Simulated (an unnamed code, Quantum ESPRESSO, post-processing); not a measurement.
# Nb2CS2 MXene, 1 layer: capacitance across a vacuum gap, part 4 of 5

Aim: potential against charge for Nb2CS2 MXene, 1 layer facing a metal electrode, and the capacitance that follows.

Quantum ESPRESSO 7.5; plane-wave DFT, PBEsol, GBRV ultrasoft pseudopotentials; geometry by the unnamed code with PAW datasets.

So far. Step 6 (Ground state: charge 0.0129 e): The electrode's potential over the Fermi level goes from 5.637 to 6.694 eV, the far face's from 5.640 to 5.639 eV. Step 7 (SCF with pw.x: charge 0.0258 e): The electrode's potential over the Fermi level goes from 6.694 to 7.761 eV, the far face's from 5.639 to 5.636 eV.

## (8) Self-consistent run: charge 0.0516 e

Input file q5.in:

```
&control
  prefix = 'q5'
  outdir = './out'
  pseudo_dir = './pseudo'
  calculation = 'scf'
  tprnfor = .true.
/
&system
  ibrav = 0
  nat = 5
  ntyp = 3
  ecutwfc = 40
  ecutrho = 200
  occupations = 'smearing'
  smearing = 'fd'
  degauss = 0.004
  assume_isolated = 'esm'
  esm_bc = 'bc3'
  tot_charge = 0.0516
/
&electrons
  conv_thr = 1e-08
  mixing_beta = 0.4
  electron_maxstep = 120
  mixing_mode = 'local-TF'
  startingpot = 'file'
/
ATOMIC_SPECIES
  S   32.0600  s_pbesol_v1.4.uspp.F.UPF
  Nb  92.9064  nb_pbesol_v1.uspp.F.UPF
  C   12.0110  c_pbesol_v1.2.uspp.F.UPF
CELL_PARAMETERS angstrom
  3.28250599689585 0.00000000000000 0.00000000000000
  -1.64125299844793 2.84273358138657 -0.00000000000000
  0.00000000000000 -0.00000000000000 21.99167183740000
ATOMIC_POSITIONS crystal
  S   0.333333333333 0.666666666667 0.007774564919
  Nb  0.666666666667 0.333333333333 0.082157730555
  C   -0.000000000000 -0.000000000000 0.136415276399
  Nb  0.333333333333 0.666666666667 0.190672822888
  S   0.666666666667 0.333333333333 0.265055988591
K_POINTS automatic
  24 24 1 0 0 0
```

Command:

```console
$ cp -r out/q4.save out/q5.save
$ OMP_NUM_THREADS=1 mpirun -n 4 pw.x -nk 4 -in q5.in > q5.out
```

The log of the run:

```text
[banner, memory and clock lines left out]
Program PWSCF v.7.5 starts
[...]
Message from routine setup:
[...]
number of electrons       =        41.95
     number of Kohn-Sham states=           25
     kinetic-energy cutoff     =      40.0000  Ry
     charge density cutoff     =     200.0000  Ry
[...]
number of k points=    61  Fermi-Dirac smearing, width (Ry)=  0.0040
[...]
Dense  grid:    65971 G-vectors     FFT dimensions: (  27,  27, 192)
[...]
The initial density is read from file :
[...]
negative rho (up, down):  3.315E-03 0.000E+00
     Starting wfcs are   38 randomized atomic wfcs
[...]
negative rho (up, down):  2.925E-03 0.000E+00
[...]
estimated scf accuracy    <       0.23505093 Ry
[...]
negative rho (up, down):  3.105E-03 0.000E+00
[...]
estimated scf accuracy    <       0.13692580 Ry
[...]
negative rho (up, down):  3.453E-03 0.000E+00
[...]
estimated scf accuracy    <       0.00931276 Ry
[...]
negative rho (up, down):  3.014E-03 0.000E+00
[...]
estimated scf accuracy    <       0.05618766 Ry
[...]
negative rho (up, down):  2.734E-03 0.000E+00
[...]
estimated scf accuracy    <       0.02381203 Ry
[...]
negative rho (up, down):  2.534E-03 0.000E+00
[...]
estimated scf accuracy    <       0.00139425 Ry
[...]
negative rho (up, down):  2.414E-03 0.000E+00
[...]
estimated scf accuracy    <       0.02512935 Ry
[...]
negative rho (up, down):  2.231E-03 0.000E+00
[...]
estimated scf accuracy    <       0.02283389 Ry
[...]
negative rho (up, down):  2.103E-03 0.000E+00
[...]
estimated scf accuracy    <       0.01755046 Ry
[...]
negative rho (up, down):  1.958E-03 0.000E+00
[...]
estimated scf accuracy    <       0.01374826 Ry
[...]
negative rho (up, down):  1.897E-03 0.000E+00
[...]
estimated scf accuracy    <       0.00660442 Ry
[...]
negative rho (up, down):  1.907E-03 0.000E+00
[...]
estimated scf accuracy    <       0.00327755 Ry
[...]
negative rho (up, down):  3.358E-03 0.000E+00
[...]
estimated scf accuracy    <       0.00000020 Ry
[...]
negative rho (up, down):  3.360E-03 0.000E+00
[...]
estimated scf accuracy    <       0.00000018 Ry
[...]
negative rho (up, down):  3.360E-03 0.000E+00
[...]
estimated scf accuracy    <       0.00000013 Ry
[...]
negative rho (up, down):  3.360E-03 0.000E+00
[...]
estimated scf accuracy    <       0.00000016 Ry
[...]
negative rho (up, down):  3.360E-03 0.000E+00
[...]
estimated scf accuracy    <       0.00000014 Ry
[...]
negative rho (up, down):  3.360E-03 0.000E+00
[...]
estimated scf accuracy    <       0.00000004 Ry
[...]
negative rho (up, down):  3.360E-03 0.000E+00
[...]
estimated scf accuracy    <       0.00000008 Ry
[...]
negative rho (up, down):  3.360E-03 0.000E+00
[...]
estimated scf accuracy    <       0.00000002 Ry
[...]
negative rho (up, down):  3.361E-03 0.000E+00
[...]
estimated scf accuracy    <       0.00000002 Ry
[...]
negative rho (up, down):  3.362E-03 0.000E+00
[...]
the Fermi energy is    -9.9070 ev
!    total energy              =    -295.67479677 Ry
     estimated scf accuracy    <          5.1E-10 Ry
     smearing contrib. (-TS)   =      -0.00090543 Ry
     internal energy E=F+TS    =    -295.67389133 Ry
[...]
one-electron contribution =  -17455.72391655 Ry
     hartree contribution      =    8712.48051549 Ry
     xc contribution           =     -56.85272142 Ry
     ewald contribution        =    8504.42223115 Ry
     convergence has been achieved in  48 iterations
     negative rho (up, down):  3.362E-03 0.000E+00
[...]
Total force =     0.017469     Total SCF correction =     0.000117
[...]
```

Read from the output:

- Fermi energy: -9.907 eV
- vacuum line at the lower end of the cell, over the Fermi level: 5.633 eV
- slope of the potential above: 0.9979 eV/Å
- vacuum line at the upper end of the cell, over the Fermi level: 9.906 eV

The electrode's potential over the Fermi level goes from 7.761 to 9.906 eV, the far face's from 5.636 to 5.633 eV.

Gauss's law asks for a slope of 180.95 q/A = 1.001 eV/Å in the gap; the run gives 0.998.

Each curve counts from the Fermi level of its own run.

The potential energy (potential at -0.0258 e) oscillates, so the rows of the table below give means over windows of 2.52 Å about each position, cut where the curve ends. Its maxima inside the range that stand out by 2 % of the span (Å: eV): 0.9: -4.96, 2.6: -8.60, 3.3: -8.62, 5.2: -5.00, 7.7: 5.04. Its minima: 0.2: -12.4, 1.8: -26.2, 3.0: -9.71, 4.2: -26.1, 5.8: -12.4.

The runs together. Potential energy against z; means over each step:

| z (Å) | potential at -0.0258 e (eV) | potential at -0.0129 e (eV) | potential at 0 e (eV) | potential at 0.0129 e (eV) | potential at 0.0258 e (eV) | potential at 0.0516 e (eV) |
| --- | --- | --- | --- | --- | --- | --- |
| -9.74 | 5.64 | 5.64 | 5.64 | 5.64 | 5.64 | 5.63 |
| -7.22 | 5.64 | 5.64 | 5.64 | 5.64 | 5.64 | 5.63 |
| -4.70 | 5.64 | 5.64 | 5.64 | 5.64 | 5.64 | 5.63 |
| -2.18 | 5.45 | 5.45 | 5.45 | 5.45 | 5.45 | 5.45 |
| 0.34 | -7.49 | -7.49 | -7.49 | -7.49 | -7.49 | -7.49 |
| 2.86 | -15.3 | -15.3 | -15.3 | -15.3 | -15.3 | -15.3 |
| 5.38 | -10.7 | -10.7 | -10.7 | -10.7 | -10.6 | -10.6 |
| 7.90 | 4.59 | 4.88 | 5.18 | 5.48 | 5.79 | 6.42 |
| 10.42 | 4.03 | 4.83 | 5.64 | 6.45 | 7.27 | 8.93 |

## (9) Potential against charge, and the capacitance

This step gave:

| Property | Result |
| --- | --- |
| mean capacitance (straight-line fit) | 2.087 μF/cm² |
| effective gap ε₀/C | 4.242 Å |

Electrode's potential less the Fermi level against charge of the slab:

```csv
charge of the slab (1e13 e/cm²),electrode's potential less the Fermi level (eV)
-2.76,3.54
-1.38,4.58
0.00,5.64
1.38,6.69
2.76,7.76
5.53,9.91
```

Table of differential capacitance by charge of the slab:

| charge of the slab (1e13 e/cm²) | differential capacitance (μF/cm²) |
| --- | --- |
| -2.07 | 2.13 |
| -0.69 | 2.10 |
| 0.69 | 2.09 |
| 2.07 | 2.08 |
| 4.15 | 2.07 |

## (10) SCF with pw.x: between two electrodes with a field of -0.004 Ry/bohr

bc2 puts electrodes at both ends of the cell; esm_efield times the cell length sets the bias between them, and the slab stays neutral.

Input file bc2.in:

```
&control
  prefix = 'bc2'
  outdir = './out'
  pseudo_dir = './pseudo'
  calculation = 'scf'
  tprnfor = .true.
/
&system
  ibrav = 0
  nat = 5
  ntyp = 3
  ecutwfc = 40
  ecutrho = 200
  occupations = 'smearing'
  smearing = 'fd'
  degauss = 0.004
  assume_isolated = 'esm'
  esm_bc = 'bc2'
  esm_efield = -0.004
/
&electrons
  conv_thr = 1e-07
  mixing_beta = 0.4
  electron_maxstep = 120
  mixing_mode = 'local-TF'
/
ATOMIC_SPECIES
  S   32.0600  s_pbesol_v1.4.uspp.F.UPF
  Nb  92.9064  nb_pbesol_v1.uspp.F.UPF
  C   12.0110  c_pbesol_v1.2.uspp.F.UPF
CELL_PARAMETERS angstrom
  3.28250599689585 0.00000000000000 0.00000000000000
  -1.64125299844793 2.84273358138657 -0.00000000000000
  0.00000000000000 -0.00000000000000 21.99167183740000
ATOMIC_POSITIONS crystal
  S   0.333333333333 0.666666666667 -0.128640711836
  Nb  0.666666666667 0.333333333333 -0.054257546199
  C   -0.000000000000 -0.000000000000 -0.000000000356
  Nb  0.333333333333 0.666666666667 0.054257546134
  S   0.666666666667 0.333333333333 0.128640711836
K_POINTS automatic
  24 24 1 0 0 0
```

Command:

```console
$ OMP_NUM_THREADS=1 mpirun -n 4 pw.x -nk 4 -in bc2.in > bc2.out
```

The log of the run:

```text
[banner, memory and clock lines left out]
Program PWSCF v.7.5 starts
[citation notice left out]

[...]
Message from routine setup:
[...]
bravais-lattice index     =            0
     lattice parameter (alat)  =       6.2030  a.u.
     unit-cell volume          =    1384.8302 (a.u.)^3
     number of atoms/cell      =            5
     number of atomic types    =            3
     number of electrons       =        42.00
     number of Kohn-Sham states=           25
     kinetic-energy cutoff     =      40.0000  Ry
     charge density cutoff     =     200.0000  Ry
     scf convergence threshold =      1.0E-07
     mixing beta               =       0.4000
     number of iterations used =            8  local-TF  mixing
     Exchange-correlation= SLA  PW   PSX  PSC
                           (   1   4  10   8   0   0   0)

     Effective Screening Medium Method
     Boundary Conditions: Metal-Slab-Metal
     total charge in unit cell        =   0.0000
     field strength                   =  -0.0040 Ry/a.u.
     grid points for fit at edges     =        4

[...]
PseudoPot. # 1 for S  read from file:
     ./pseudo/s_pbesol_v1.4.uspp.F.UPF
     Pseudo is Ultrasoft + core correction, Zval =  6.0
     Generated by new atomic code, or converted to UPF format
     Using radial grid of  907 points,  6 beta functions with:
                l(1) =   0
                l(2) =   0
                l(3) =   1
                l(4) =   1
                l(5) =   2
                l(6) =   2
     Q(r) pseudized with  8 coefficients,  rinner =    1.300   1.300   1.300
                                                       1.300   1.300

     PseudoPot. # 2 for Nb read from file:
     ./pseudo/nb_pbesol_v1.uspp.F.UPF
     Pseudo is Ultrasoft + core correction, Zval = 13.0
     Generated by new atomic code, or converted to UPF format
     Using radial grid of  887 points,  6 beta functions with:
                l(1) =   0
                l(2) =   0
                l(3) =   1
                l(4) =   1
                l(5) =   2
                l(6) =   2
     Q(r) pseudized with  6 coefficients,  rinner =    1.000   1.000   1.000
                                                       1.000   1.000

     PseudoPot. # 3 for C  read from file:
     ./pseudo/c_pbesol_v1.2.uspp.F.UPF
     Pseudo is Ultrasoft + core correction, Zval =  4.0
     Generated by new atomic code, or converted to UPF format
     Using radial grid of  721 points,  4 beta functions with:
                l(1) =   0
                l(2) =   0
                l(3) =   1
                l(4) =   1
     Q(r) pseudized with  8 coefficients,  rinner =    1.100   1.100   1.100

     atomic species   valence    mass     pseudopotential
     S                 6.00    32.06000     S ( 1.00)
     Nb               13.00    92.90640     Nb( 1.00)
     C                 4.00    12.01100     C ( 1.00)

      6 Sym. Ops. (no inversion) found

[...]
number of k points=    61  Fermi-Dirac smearing, width (Ry)=  0.0040
[...]
Dense  grid:    65971 G-vectors     FFT dimensions: (  27,  27, 192)

     Smooth grid:    47315 G-vectors     FFT dimensions: (  25,  25, 180)

     Initial potential from superposition of free atoms

     starting charge      41.9949, renormalised to      42.0000

     negative rho (up, down):  3.065E-03 0.000E+00
     Starting wfcs are   38 randomized atomic wfcs

     Self-consistent Calculation

     iteration #  1     ecut=    40.00 Ry     beta= 0.40
     Davidson diagonalization with overlap
     ethr =  1.00E-02,  avg # of iterations =  1.6

     negative rho (up, down):  3.666E-03 0.000E+00

     total energy              =    -295.52135161 Ry
     estimated scf accuracy    <       1.61051510 Ry

     iteration #  2     ecut=    40.00 Ry     beta= 0.40
[...]
negative rho (up, down):  6.411E-03 0.000E+00

[...]
total energy              =    -295.18839480 Ry
     estimated scf accuracy    <       0.74242044 Ry

     iteration #  3     ecut=    40.00 Ry     beta= 0.40
[...]
negative rho (up, down):  4.666E-03 0.000E+00

[...]
total energy              =    -295.59030573 Ry
     estimated scf accuracy    <       0.46025075 Ry

     iteration #  4     ecut=    40.00 Ry     beta= 0.40
[...]
negative rho (up, down):  5.210E-03 0.000E+00

[...]
total energy              =    -295.67780803 Ry
     estimated scf accuracy    <       0.06014548 Ry

     iteration #  5     ecut=    40.00 Ry     beta= 0.40
[...]
negative rho (up, down):  4.750E-03 0.000E+00

[...]
total energy              =    -295.72906272 Ry
     estimated scf accuracy    <       0.15382721 Ry

     iteration #  6     ecut=    40.00 Ry     beta= 0.40
[...]
negative rho (up, down):  2.976E-03 0.000E+00

[...]
total energy              =    -295.70438234 Ry
     estimated scf accuracy    <       0.13280385 Ry

[...]
iteration # 42     ecut=    40.00 Ry     beta= 0.40
[...]
negative rho (up, down):  3.216E-03 0.000E+00

[...]
total energy              =    -295.70503134 Ry
     estimated scf accuracy    <       0.00001357 Ry

     iteration # 43     ecut=    40.00 Ry     beta= 0.40
[...]
c_bands:  1 eigenvalues not converged
[...]
negative rho (up, down):  3.216E-03 0.000E+00

[...]
total energy              =    -295.70503303 Ry
     estimated scf accuracy    <       0.00000020 Ry

     iteration # 44     ecut=    40.00 Ry     beta= 0.40
[...]
negative rho (up, down):  3.231E-03 0.000E+00

[...]
total energy              =    -295.70503551 Ry
     estimated scf accuracy    <       0.00000014 Ry

     iteration # 45     ecut=    40.00 Ry     beta= 0.40
[...]
negative rho (up, down):  3.252E-03 0.000E+00

[...]
End of self-consistent calculation

          k = 0.0000 0.0000 0.0000 (  5951 PWs)   bands (ev):

   -62.2674 -62.1852 -38.6457 -38.1925 -38.1925 -38.1327 -38.1142 -38.1142
   -20.5318 -20.1506 -17.9018 -13.1744 -11.3499 -11.3499 -10.3490  -8.8068
    -8.8068  -8.6658  -7.5563  -7.5563  -6.9516  -6.7981  -6.7981  -5.3602
    -5.3602

          k = 0.0000 0.0481 0.0000 (  5941 PWs)   bands (ev):

   -62.2663 -62.1848 -38.6433 -38.2066 -38.1954 -38.1275 -38.1206 -38.1148
   -20.5058 -20.1337 -17.9024 -13.1369 -11.4274 -11.3336 -10.2615  -9.0754
    -8.7983  -8.4980  -7.7068  -7.6765  -7.0868  -6.7013  -6.6246  -5.3606
    -5.3240

[...]
the Fermi energy is    -6.7703 ev

!    total energy              =    -295.70502651 Ry
     estimated scf accuracy    <       0.00000009 Ry
     smearing contrib. (-TS)   =      -0.00104765 Ry
     internal energy E=F+TS    =    -295.70397887 Ry

     The total energy is F=E-TS. E is the sum of the following terms:
     one-electron contribution =  -11192.04899762 Ry
     hartree contribution      =    5585.43596194 Ry
     xc contribution           =     -56.88540101 Ry
     ewald contribution        =    5367.79445782 Ry

     convergence has been achieved in  45 iterations

     negative rho (up, down):  3.252E-03 0.000E+00

     Forces acting on atoms (cartesian axes, Ry/au):

     atom    1 type  1   force =     0.00000000   -0.00000000    0.01150703
     atom    2 type  2   force =     0.00000000    0.00000000    0.00640536
     atom    3 type  3   force =     0.00000000    0.00000000   -0.00003388
     atom    4 type  2   force =     0.00000000    0.00000000   -0.00594864
     atom    5 type  1   force =     0.00000000    0.00000000   -0.01193473

     Total force =     0.018742     Total SCF correction =     0.000715

[...]
```

Read from the output:

* Fermi energy: -6.770 eV
* slope of the potential below: 0.1569 eV/Å
* vacuum line at the lower end of the cell, over the Fermi level: 4.508 eV
* slope of the potential above: 0.1569 eV/Å
* vacuum line at the upper end of the cell, over the Fermi level: 6.771 eV

Electrostatic potential energy of an electron; zero at the Fermi level. The potential energy, planar mean by z:

```csv
z (Å),"potential energy, planar mean (eV)"
-11.0,4.51
-10.5,4.59
-10.0,4.66
-9.5,4.74
-9.0,4.82
-8.5,4.90
-8.0,4.98
-7.5,5.06
-7.0,5.14
-6.5,5.21
-6.0,5.29
-5.5,5.36
-5.0,5.40
-4.5,5.28
-4.0,4.41
-3.5,-0.136
-3.0,-10.9
-2.5,-9.53
-2.0,-5.76
-1.5,-20.3
-1.0,-23.7
-0.5,-9.74
0.0,-9.72
0.5,-9.74
1.0,-23.7
1.5,-20.3
2.0,-5.74
2.5,-9.51
3.0,-10.9
3.5,-0.0758
4.0,4.54
4.5,5.53
5.0,5.78
5.5,5.90
6.0,5.98
6.5,6.06
7.0,6.14
7.5,6.22
8.0,6.30
8.5,6.38
9.0,6.46
9.5,6.54
10.0,6.61
10.5,6.69
```

The set field of -0.103 V/Å over 22.0 Å is a bias of 2.26 V; the two ends of the cell differ by 2.26 eV. The slope in the vacuum is 0.157 eV/Å in size, more than the set field, because the slab carries little of the drop.

(Continued in part 5 of 5.)

[Logs are printed without paths, hosts, clocks, repeated set-up lines and the standing remarks that a program may print on its own settings, such as how far it seeks lower states.]

[Hosts, paths, dates, database ids (printed as entryN), source tags and the programs' standing remarks are cut or masked in the printed files.]

[Maps of the electrostatic potential energy from the unnamed code leave out the sawtooth potential of an applied field or a dipole correction, so their vacuum need not be flat; planar profiles and work functions include it.]
